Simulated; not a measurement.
# Splitting and covalency of the e_g σ levels at the R point in cubic, non-magnetic KCrF₃

In a perovskite fluoride the e_g orbitals of the metal point straight at the anions. The resulting σ bond sets the width of the e_g band and the share of each e_g electron that sits on fluorine, and through these it governs magnetic exchange and the coupling of the electrons to bond-length changes. We ask how far the bonding and antibonding e_g levels split at the zone corner R, how much fluorine character the upper one carries, and how the responsible hopping depends on bond length.

The system is a model: KCrF₃ in the ideal cubic perovskite structure, relaxed without spin polarisation.

## From the crystal to a 2×2 problem

We start from the tight-binding equation in an orthogonal basis,

$$\sum_j H_{ij}(\mathbf k)\,c_j = E\,c_i ,$$

and keep the two Cr e_g orbitals and, on each of the three anions in the cell, the p orbital directed along the bond. The main approximation is to retain only hopping between nearest Cr–F and nearest F–F neighbours.

In the Slater–Koster scheme, z² couples to p along z with $V_{pd\sigma}$ and to p along x and y with $-V_{pd\sigma}/2$. The p orbital is odd, so the two anions on an axis contribute with opposite signs, and each Bloch sum carries a factor $2\sin(k_i a/2)$, where $a$ is the lattice constant.

At Γ all sines vanish, d and p decouple, and the e_g level sits at $\varepsilon_d$. At R all sines are one, and the squared coupling of z² is

$$4V_{pd\sigma}^2\left(1+\tfrac14+\tfrac14\right)=6V_{pd\sigma}^2 .$$

The three p Bloch states also couple to one another at R, each pair with $-4t_{pp}$. Their symmetric (a₁g) combination drops by $8t_{pp}$. The two e_g combinations, of which $(2p_z-p_x-p_y)/\sqrt6$ is the partner of z², rise by $4t_{pp}$:

$$\varepsilon_p'=\varepsilon_{p\sigma}+4t_{pp}.$$

What remains is one d level and one p level, with

$$E_\pm=\frac{\varepsilon_d+\varepsilon_p'}{2}\pm\rho,\qquad \rho=\sqrt{\delta^2+6V_{pd\sigma}^2},\qquad \delta=\frac{\varepsilon_d-\varepsilon_p'}{2}.$$

The d weight of the upper state is $w_d=\tfrac12(1+\delta/\rho)$. It tends to one when the hopping is weak and to one half when the hopping dominates.

## How the hopping depends on bond length

Outside its atom, a d orbital has a tail that falls as $r^{-3}$. For z² the tail is proportional to $(2z^2-x^2-y^2)/(2r^5)$, for xz to $\sqrt3\,xz/r^5$. A p orbital at distance $d$ on the z axis senses the gradient of the tail, which is $-3/d^4$ along the bond for z² and $\sqrt3/d^4$ across it for xz. The σ and π hoppings should therefore stand in the ratio $\sqrt3$ in size.

The same reasoning gives $d^{-5}$ for d–d hopping, where the second derivative of the tail counts. Harrison combines this with the free-electron law $d^{-2}$ for p–p hopping; the geometric mean of the two is

$$V_{pd}\propto d^{-7/2}.$$

The bare tail argument gives $d^{-4}$, so the exponent is uncertain by about a half.

## The numbers for KCrF₃

The levels and hoppings were obtained by projection from computed LDA bands. Energies are counted from the Fermi level.

| quantity | symbol | value | unit | origin |
| --- | --- | --- | --- | --- |
| metal-anion distance | $d$ | 1.95 | Å | from the cell |
| on-site level of the e_g orbitals, from the Fermi level | $\varepsilon_d$ | 0.1384 | eV | computed [1] |
| on-site level of the anion p orbital along the bond | $\varepsilon_{p\sigma}$ | −8.262 | eV | computed [1] |
| size of the hopping z² to p_z along z | $∣V_{pd\sigma}∣$ | 1.997 | eV | computed [1] |
| size of the hopping t₂g to p across the bond | $∣V_{pd\pi}∣$ | 1.149 | eV | computed [1] |
| size of the hopping between bond-directed p orbitals of neighbouring anions | $t_{pp}$ | 0.3396 | eV | computed [1] |
| left out of the model: hopping z² to z² on the next metal site along z (at R it adds about −3 times this to ε_d, at Γ about +3 times) | $V_{dd\sigma}$ | 0.0636 | eV | computed [1] |
| left out of the model: hopping between bond-directed p orbitals one lattice constant apart along their axis (at R it adds −2 times this) | $t_{pp}'$ | −0.0609 | eV | computed [1] |

[1] Computed: unnamed code, constrained RPA on LDA, plane waves, PAW.

The p level at R is

$$\varepsilon_p'=-8.262+4\times0.3396=-6.904\ \text{eV}.$$

Half the level difference is

$$\delta=\frac{0.1384-(-6.904)}{2}=3.521\ \text{eV},$$

and half the splitting is

$$\rho=\sqrt{3.521^2+6\times1.997^2}=6.027\ \text{eV}.$$

The two levels follow:

$$E_+=\frac{0.1384+(-6.904)}{2}+6.027=2.644\ \text{eV},$$

$$E_-=\frac{0.1384+(-6.904)}{2}-6.027=-9.410\ \text{eV}.$$

The splitting is

$$E_+-E_-=2\times6.027=12.05\ \text{eV}.$$

This is the full bonding–antibonding separation, not the much smaller ligand-field splitting between t₂g and e_g.

The d weight of the antibonding state is

$$w_d=\tfrac12\left(1+\frac{3.521}{6.027}\right)=0.792 .$$

About one fifth of the state is on fluorine, whereas at Γ the e_g state is pure d. This share belongs to the chosen orbitals and energy window.

The σ* band rises from Γ to R by

$$W_{\sigma^*}=2.644-0.1384=2.506\ \text{eV}.$$

Finally, the ratio of the hoppings is

$$\left|\frac{V_{pd\sigma}}{V_{pd\pi}}\right|=\frac{1.997}{1.149}=1.74,$$

within one per cent of $\sqrt3$. This supports the angular part of the tail argument; values at a single bond length cannot test the exponent.

## Comparison with the full bands

The reference values are Kohn–Sham levels from the same LDA calculation from which the parameters were projected. The comparison therefore tests the truncation to nearest neighbours, not LDA itself.

| quantity | estimate | reference | unit | estimate less reference |
| --- | --- | --- | --- | --- |
| antibonding e_g level at R, against the Kohn-Sham level solved directly | 2.644 | 2.773 (a) | eV | −0.13 |
| bonding e_g level at R | −9.410 | −9.405 (a) | eV | −0.0050 |
| splitting | 12.05 | 12.18 (a) | eV | −0.13 (−1.1 %) |
| antibonding level at R less the e_g level at Γ | 2.506 | 2.482 (a) | eV | +0.024 (+1.0 %) |

(a) Full calculation, as in [1].

The splitting is about one per cent too small, nearly all of it because the antibonding level lies too low. The two omitted hoppings listed with the data do not explain this. At R, d–d hopping lowers the d level by about 0.19 eV, and p–p hopping along the axis raises the p level by about 0.12 eV. Weighted by the composition of the states, these shifts would lower $E_+$ by about 0.13 eV and raise $E_-$ by about 0.06 eV. The splitting would then be too small by about 0.3 eV, so the close agreement rests partly on cancelling omissions.

The remainder can be narrowed down by argument. Coupling between d and p, of whatever range, leaves the sum $E_++E_-$ unchanged. The reference sum lies about 0.13 eV above that of the model, while the two omitted terms would lower the model's sum further. Since the projection reproduces the bands closely, more distant d–d or p–p hoppings must therefore contribute. The full calculation also contains p–d hopping of about 0.05 eV from an anion to the next-nearest metal sites, which strengthens the d–p coupling at R and so widens the splitting.

The bandwidth also benefits from cancellation. The difference between the reference values 2.773 and 2.482 eV places the e_g level at Γ at about 0.29 eV, roughly 0.15 eV above the model's $\varepsilon_d$. The model is thus too low by nearly the same amount at both ends of the band. At Γ, the omitted d–d hopping has the right sign and roughly the right size to account for the miss.

## What limits the result

For the model cell, truncation changes the splitting by only about 0.13 eV. For real KCrF₃ the limiting input is $V_{pd\sigma}$, through the bond length. In the model the σ* band starts above the Fermi level, so the d electrons stay in t₂g. Real Cr²⁺ in this fluoride is high-spin, with one electron in the antibonding e_g orbitals, which lengthens the bonds and drives a Jahn–Teller distortion. The cubic non-magnetic cell has neither effect, and its bonds are expected to be too short.

Near the present values the splitting varies roughly as $V_{pd\sigma}^{2/3}$, because $6V_{pd\sigma}^2$ makes up about two thirds of $\rho^2$. With $V_{pd\sigma}\propto d^{-7/2}$ and the on-site levels and $t_{pp}$ held fixed, a bond 5 % longer weakens the hopping by about 16 % and the splitting by about a tenth, or somewhat more than 1 eV. That is far more than the error of the nearest-neighbour model.

Measured cost of this study's runs, whether or not they are used above (LDA, KCrF3, 5 atoms, k-mesh 6×6×6, cutoff 420 eV), all on 4 threads of Intel Xeon 6975P-C (Granite Rapids), shared host:

| run | screening k-mesh | wall time |
| --- | --- | --- |
| cell relaxation | – | 2.9 s |
| SCF and constrained RPA | 4×4×4 | 82 s |
